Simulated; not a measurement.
Records of electronic-structure calculations.

## Tc of CaNiPd in the AlB2 type from its phonons

The structure is hexagonal, space group P-6m2 (No. 187). Conventional cell: a = 4.100 Å, b = 4.100 Å, c = 3.907 Å, α = 90.00°, β = 90.00°, γ = 120.00°. Nearest to Ca lie 6 Pd at 3.07 Å and 6 Ni at 3.07 Å. Nearest to Pd lie 3 Ni at 2.37 Å and 6 Ca at 3.07 Å. Nearest to Ni lie 3 Pd at 2.37 Å and 6 Ca at 3.07 Å. Farther neighbours are not listed.

```xyz
3
Lattice="4.0996 0.0000 0.0000 -2.0498 3.5503 0.0000 0.0000 0.0000 3.9075" Properties=species:S:1:pos:R:3 pbc="T T T"
Ca    0.0000    0.0000    0.0000
Pd    0.0000    2.3669    1.9537
Ni    2.0498    1.1834    1.9537
```

* method: DFT PBEsol, scalar-relativistic, plane waves, PAW; PAW set soft_1
* program: unnamed code
* settings of one run: cutoff 420 eV, 9×9×8 k-mesh, Methfessel-Paxton occupations, smearing width 0.2 eV, 12×12×12 scattering mesh, 3×3×2 q-mesh, PAW set soft 1
* cost: 9 runs, 21 min in all on 4 threads of Intel Xeon Platinum 8488C (Sapphire Rapids), shared host (the runs of this entry)
* notes: The structure was built from a prototype and need not be the compound’s stable phase. This run has no spin polarisation, although Ni can carry a moment. The program’s warnings: phonon interpolation lacks quadrupole term. The resistivity is not converged: the component that moves most changes by 34 % between the two finest meshes at 300 K. The structure is a hand-built model. By the run’s own test λ is not converged in the fine mesh: it moves by 25 % between the two finest, and by up to 37 % in the other runs. The run’s transport test calls it not converged in the mesh; ρ(300 K) moves by 34 % in the component that moves most. The compound is a prototype filled by a generator; whether it can be made, and whether it orders so, was not tested. μ* is a typed number, phonons are harmonic, and spin fluctuations are left out; with λ this near or under μ*(1 + 0.62 λ), the formulas give Tc only to its order of magnitude, or none.
* meshes: q 3×3×2, k 9×9×8, scattering 12×12×12
* coupling constant λ: 0.0657
* log mean phonon energy ħω_log: 14.5 meV

In the last run (PBEsol, q 3×3×2, k 9×9×8, scattering 12×12×12), with λ = 0.066 and ħω_log = 14.5 meV, Tc at μ* = 0.13 is under 1 mK by the formulas. In that run Allen and Dynes's formula gives no transition above 0.05 K at μ* = 0.10 or more.

[Logs are printed without paths, hosts, clocks, repeated set-up lines and the standing remarks that a program may print on its own settings, such as how far it seeks lower states.]

[Hosts, paths, dates, database ids (printed as entryN), source tags and the programs' standing remarks are cut or masked in the printed files.]
